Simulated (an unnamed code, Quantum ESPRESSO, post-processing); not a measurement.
```
Ballistic transmission: 2 layers of hexagonal BN between Cu(111) leads, 2.3 Å of
1.0
     2.57387    0.00000    0.00000
     1.28693    2.22904    0.00000
     0.00000    0.00000   31.04710
Cu B N
12 2 2
Direct
  0.00000 0.00000 0.00000
  0.33333 0.33333 0.06769
  0.66667 0.66667 0.13538
  0.00000 0.00000 0.20307
  0.33333 0.33333 0.27076
  0.66667 0.66667 0.33845
  0.00000 0.00000 0.59386
  0.33333 0.33333 0.66155
  0.66667 0.66667 0.72924
  0.00000 0.00000 0.79693
  0.33333 0.33333 0.86462
  0.66667 0.66667 0.93231
  0.66667 0.66667 0.41253
  0.00000 0.00000 0.51978
  0.00000 0.00000 0.41253
  0.66667 0.66667 0.51978
# method: plane-wave DFT, PBE, GBRV ultrasoft pseudopotentials (and 3 further levels or steps)
# program: Quantum ESPRESSO 7.5, the unnamed code and post-processing
# settings of one run: cutoff 40 Ry, smearing, Marzari-Vanderbilt smearing, smearing width 0.01 Ry, SCF threshold 1.00e-7 Ry, gbrv-pbe-1.5 potentials, 11×11×1 k-mesh, mpi ranks 4, pools 4, omp threads 1, 2 layers
# notes: the unnamed code finds a step of 220 meV across the lead’s period inside the junction cell: the lead is too short to be bulk-like, which bears on both codes. The mean rests on 19 distinct points, the heaviest weighing 0.08, and the mesh was not tested, so even the second digit is unsure. The geometry is as built, not relaxed, and the leads are short. A semilocal barrier gap is too small, so real barriers mostly pass less.
# conductance from T at the Fermi level, a cell (G₀ = 2e²/h): 0.0133 G₀
# conductance per area: 18.0 S/μm²
# lead channels per spin: 0.81
# the same conductance by the unnamed code: 0.0124 G₀
```

Measured cost of this study's runs, whether or not they are used above (PBE, Cu6BN, 16 atoms), on shared hosts:

| program | run | k-mesh | cutoff | hardware | wall time |
| --- | --- | --- | --- | --- | --- |
| unnamed code | SCF and transmission | 11×11×1 | 420 eV | 4 threads of Arm Neoverse V1 | 13 s |

Each time is that of one step. Some steps read the files of earlier runs, which need not all be listed here.

[Logs are printed without paths, hosts, clocks, repeated set-up lines and the standing remarks that a program may print on its own settings, such as how far it seeks lower states.]

[Hosts, paths, dates, database ids (printed as entryN), source tags and the programs' standing remarks are cut or masked in the printed files.]

[Maps of the electrostatic potential energy from the unnamed code leave out the sawtooth potential of an applied field or a dipole correction, so their vacuum need not be flat; planar profiles and work functions include it.]
